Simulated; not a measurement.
# The substitutional impurity F_N in AlN (F-43m) at charge +1, part 2 of 3

How does the lattice of AlN (F-43m) respond to F_N at charge +1, and which states lie at the filling edge? The model is a cell of 54 host atoms with 1 N taken out and 1 F put in.

Plane-wave PAW DFT, r2SCAN, HSE06 and PBE0; relaxation and single points of a defect supercell at fixed charge in a uniform background.

So far: Set-up; Relaxing the atoms, r2SCAN.

## Step 3: Geometry, HSE06

Level of this step: plane-wave PAW DFT, HSE06; relaxation of all atoms of a supercell at fixed charge in a uniform background; PAW set soft_1.

A change of functional changes the forces, most of all where a carrier localises, so the structure is relaxed again under HSE06.

The input, qp1_M1.hrelax/input.yaml:

```yaml
crystal:
  checkpoint: "../qp1_M1.relax.run"
  host: checkpoint
total_charge: 1
basis:
  ecutwfc: 420
  xc_grid: 2
hamiltonian:
  xc: hse06
  pseudopotentials: { kind: paw, paw: { folder: soft_1 } }
kpoints:
  mp_grid: { grid: [1, 1, 1], shift: [0.25, 0.25, 0.25] }
magnetization:
  spin_polarized: true
  initial_magnetization: 1
  spin_locking: { lock_magnetization: hard }
scf:
  occupations: { method: fixed }
  max_iter: 80
output:
  forces: true
  charged_corrections:
    epsilon: 4.64
    static_epsilon: 8.51
    defect_position: [0.416667, 0.416667, 0.416667]
relax:
  f_tol: 0.03
  max_steps: 40
  escape_saddle: false
checkpoint:
  write: "../qp1_M1.hrelax.run"
  compress: false
  write_wavefunctions: true
  write_every: 100000
```

Started as:

```console
$ dft run input.yaml --threads 8 --pin off --max-ram 18841MiB --backend cpu --events-out ev --progress --plain --runs-dir out
```

Numbers of over 12 decimals in the logs are rounded to 6 here.

Log:

```text
[...]
Warning: kpoints.mp_grid.shift: disabling space-group detection — at a shift other than 0 and half a step a hybrid functional's run that is held to the crystal's symmetry can end above its lowest state, and by default nothing tells of it, so the full k-mesh [...]
crystal.checkpoint: the structure is that of <dir>, a `relax` run, at its step 10: its result, under r2scan at a charge of 1 e; 54 atoms read, 0 with a starting moment; this deck's functional is hse06; no density is read with it (checkpoint.read); [...]
exact exchange: scf.exx.singularity resolves to wigner_seitz, which cuts the screened interaction at the faces of the exchange supercell's Wigner-Seitz cell, so that each pair interacts once, at the shortest of its separations (the periodic images that this [...]
[...]
davidson cushion auto → on  (no smearing: the cushion is to keep the highest requested band from converging to the state above it; pin scf.eigensolver.cushion to override)
Crystal: 54 atoms, lattice volume = 563.102 Å³
Basis set: ecut = 420 eV, 10969 PW (Γ), exchange–correlation on 128×128×128 points (8 copies of the dense FFT grid, shifted against one another)
Bands: 163, of which v1, the nominal top of the filled ones, is band 109 counted from 1 (108 counted from 0)
Symmetry: 1 space group operations
k-points: 1
[...]
Starting moments: Σ|m| = 1 μB on 54 of 54 sites
[...]
SCF iter   1: F=—  HF=-25439.918443 eV  |F-HF|=—  |Δ(HF+E_count)|=         —  Δρ=8.90e-2 (↑8.75e-2 ↓8.90e-2)  dr2=2.31e2  dr2_m=1.51e-2  M=1.000 μB ∫|m|=1.000 μB  β_m=0.30  ethr=1.00e-1  ⟨swp⟩=5.0  Hψ=1292  notcnv=0
[...]
SCF iter  12: F=-25380.846665 eV  HF=-25380.846665 eV  |F-HF|=1.19e-7  |Δ(HF+E_count)|=   8.08e-7  Δρ=3.98e-6 (↑3.98e-6 ↓3.69e-6)  dr2=8.04e-8  dr2_m=4.99e-8  M=1.000 μB ∫|m|=1.050 μB  ethr=1.19e-10  ⟨swp⟩=5.0  Hψ=1103  notcnv=0
SCF 1 converged in 12 iterations: F = -25380.846665 eV  dr2 = 8.04e-8
[...]
Starting moments: Σ|m| = 1 μB on 54 of 54 sites; this step starts from the density that it was given
[...]
Exchange kernel: α = 0.2500, screened, ω = 0.2079 Å⁻¹, Wigner–Seitz truncation, v(0) = 812.2802 eV·Å³, q-mesh 1×1×1, nearest image of the exchange supercell L = 9.27 Å, pair-density grid 40×40×40, without the augmentation charges, whose exchange is taken in [...]
Frozen-core exchange: fock
[...]
SCF iter   5: F=-25393.282487 eV  HF=-25393.282505 eV  |F-HF|=1.82e-5  |Δ(HF+E_count)|=   5.49e-5  Δρ=3.90e-5 (↑3.70e-5 ↓3.90e-5)  dr2=2.72e-5  dr2_m=3.59e-7  M=1.000 μB ∫|m|=1.065 μB  ethr=9.68e-8  ⟨swp⟩=5.0  Hψ=955  notcnv=0
SCF 2 stopped early in 5 iterations: F = -25393.282487 eV  dr2 = 2.72e-5
  Residual-converged pass: ⟨swp⟩=3.0  Hψ=824  notcnv=0  max |occ|·‖R‖ = 5.4e-6 eV (tolerance 6.7e-6 eV)  dr2=2.76e-5  dr2_m=3.61e-7  dr2_onsite=1.69e-6  max |Δocc| = 0.0e0
hybrid outer 1: dexx = +8.084e-2 eV, tail = 8.71e-5 eV
SCF iter   1: F=—  HF=-25393.282201 eV  |F-HF|=—  |Δ(HF+E_count)|=         —  Δρ=1.57e-5 (↑1.42e-5 ↓1.57e-5)  dr2=2.36e-6  dr2_m=1.40e-7  M=1.000 μB ∫|m|=1.065 μB  β_m=0.30  ethr=2.01e-7  ⟨swp⟩=5.0  Hψ=734  notcnv=0
[...]
SCF iter   4: F=-25393.282203 eV  HF=-25393.282203 eV  |F-HF|=1.68e-8  |Δ(HF+E_count)|=   1.78e-7  Δρ=2.15e-6 (↑2.15e-6 ↓2.07e-6)  dr2=4.88e-8  dr2_m=6.95e-9  M=1.000 μB ∫|m|=1.065 μB  ethr=1.13e-10  ⟨swp⟩=6.0  Hψ=922  notcnv=0  defer=2
SCF 3 converged in 4 iterations: F = -25393.282203 eV  dr2 = 4.88e-8
[...]
hybrid outer 2: dexx = +1.211e-6 eV, tail = 1.25e-7 eV, Δε = 4.78e-3 eV (about 2.50e-4 eV left of the loop's levels), ΔF = 1.29e-3 eV/Å (tail 7.70e-4)
this state was not tested for a lower state beside it, because the functional holds exact exchange (a hybrid, or Hartree-Fock), whose exchange loop this test does not read (fock_operator); [...]
relax step   1: F+E_penalty+E_count = -25393.28220262 eV  Δ(F+E_penalty+E_count) = +0.000e0 eV  max|allowed force component| = 8.238e-2 eV/Å  Δτ_max = 0.0000 Å  (21 SCF iters, accepted)
[...]
relax step   2: F+E_penalty+E_count = -25393.28355817 eV  Δ(F+E_penalty+E_count) = -1.356e-3 eV  max|allowed force component| = 3.439e-2 eV/Å  Δτ_max = 0.0075 Å  (8 SCF iters, accepted)
[...]
relax step   3: F+E_penalty+E_count = -25393.28408034 eV  Δ(F+E_penalty+E_count) = -5.222e-4 eV  max|allowed force component| = 1.595e-2 eV/Å  Δτ_max = 0.0056 Å  (10 SCF iters, accepted)
hybrid SCF converged: 2 outer / 10 inner (+0 warm-up), last move |dexx| = 1.06e-7 eV, tail = 4.39e-9 eV
Magnetization: 1.0000 μB (109.0000 up, 108.0000 down)
Absolute magnetization: 1.0695 μB (∫|ρ↑−ρ↓|, with the PAW one-centre terms)
[...]
Per-site moments (μB) at R_I (Å): [(0.000212888, 0.778984), (0.000812559, 0.778217), (0.00140788, 0.778217), [... 51 left out ...]
Free energy (F): -25393.284080 eV
[...]
Internal energy: -25393.284080 eV  (E = F + TS)
E sigma→0 (E₀):  -25393.284080 eV
Fermi energy:    9.248102 (↑ 9.248102, ↓ 6.000313) eV
[...]
--- Forces (eV/Å), atoms counted from 1 ---
  atom   1  Al    -0.00164738    -0.00131637     0.00137464
  atom   2  N     -0.00011323    -0.00012155    -0.00279786
  [... 13 atoms left out ...]
  atom  16  N      0.00179548    -0.00186961     0.00149953
  [... 9 atoms left out ...]
  atom  26  N     -0.00407803    -0.00344856     0.00825618
  atom  27  Al    -0.00011476     0.00087687    -0.00500814
  atom  28  F      0.01085830     0.01593747     0.00256394
  atom  29  Al    -0.00633959    -0.00535392     0.00351498
  atom  30  N      0.00072541     0.00123004     0.00700376
  [... 2 atoms left out ...]
  atom  33  Al    -0.00422413    -0.00249354    -0.00299959
  [... 6 atoms left out ...]
  atom  40  N     -0.00176436     0.00153508     0.00141814
  [... 3 atoms left out ...]
  atom  44  N      0.00288509     0.00012375    -0.00078493
  atom  45  Al    -0.00075568    -0.00580377    -0.00511904
  [... 9 atoms left out ...]
  max |Σ_I F_I| component: 6.20e-4 eV/Å
--- Charged-cell corrections in eV (Makov–Payne, q = +1.000 e, ε = 8.510) ---
[...]
E_corr1          = +0.295917  (monopole, q²α_M/2εL)
[...]
--- Band table (eV) ---
[...]
guard bands above this table: 15 of the run's 163 bands. The solve was not asked for them (output.publish_guard_bands: true or output.eigenvalues: true publishes all)
--- Relaxed structure (3 steps of the walk, 3 accepted, 0 SCFs on fresh bases) ---
  F+E_penalty+E_count = -25393.28408034 eV   max|allowed force component| = 1.595e-2 eV/Å
  atoms:
    - { symbol: Al, position: [-0.000399, -0.000325, -2.1392385830109792e-5] }
    - { symbol: N, position: [0.083236, 0.083313, 0.084313] }
    [... 13 atoms left out ...]
    - { symbol: N, position: [0.085435, 0.748405, 0.417153] }
    [... 9 atoms left out ...]
    - { symbol: N, position: [0.414857, 0.414933, 0.089420] }
    - { symbol: Al, position: [0.321432, 0.321509, 0.336975] }
    - { symbol: F, position: [0.457913, 0.458057, 0.379124] }
    - { symbol: Al, position: [0.321330, 0.321407, 0.686273] }
    - { symbol: N, position: [0.414828, 0.414904, 0.747666] }
    [... 2 atoms left out ...]
    - { symbol: Al, position: [0.328217, 0.694671, 0.322377] }
    [... 6 atoms left out ...]
    - { symbol: N, position: [0.748330, 0.085509, 0.417154] }
    [... 3 atoms left out ...]
    - { symbol: N, position: [0.751709, 0.417334, 0.081026] }
    - { symbol: Al, position: [0.694594, 0.328294, 0.322378] }
    [... 9 atoms left out ...]
```

It took 2.9 min on 8 threads of Arm Neoverse V2, shared host; peak memory 2 GiB.

Relaxation path:

| step | energy less that of the first step (eV) | largest force component (eV/Å) |
| --- | --- | --- |
| 1 | 0.0000 | 0.0824 |
| 2 | -0.0014 | 0.0344 |
| 3 | -0.0019 | 0.0159 |

The atoms that moved most (Å):

```
atom      dx      dy      dz  length
Al29   0.009   0.009   0.003   0.013
Al27  -0.008  -0.009   0.002   0.013
 F28   0.004   0.005  -0.005   0.008
 N26  -0.004  -0.004   0.002   0.006
 N30   0.004   0.004   0.002   0.006
```

The largest force component ends at 0.0159 eV/Å, within the tolerance of 0.03 eV/Å. The energy fell by 0.00 eV.

Neighbours of F28 at the end:

```
atom  distance (Å)
Al33         1.837
Al45         1.837
Al29         2.389
Al27         2.438
 N34         2.744
 N46         2.744
 N32         2.772
 N44         2.772
```

(Part 2 of 3 ends here.)

[Logs are printed without paths, hosts, clocks, repeated set-up lines and the standing remarks that a program may print on its own settings, such as how far it seeks lower states.]

[Hosts, paths, dates, database ids (printed as entryN), source tags and the programs' standing remarks are cut or masked in the printed files.]

[A defect's name tells the site on which it was built; relaxed atoms can leave that site.]

[For some hosts the program warned that the k-mesh of the response run may be too coarse for force constants and the static dielectric constant; such warnings are not shown here.]
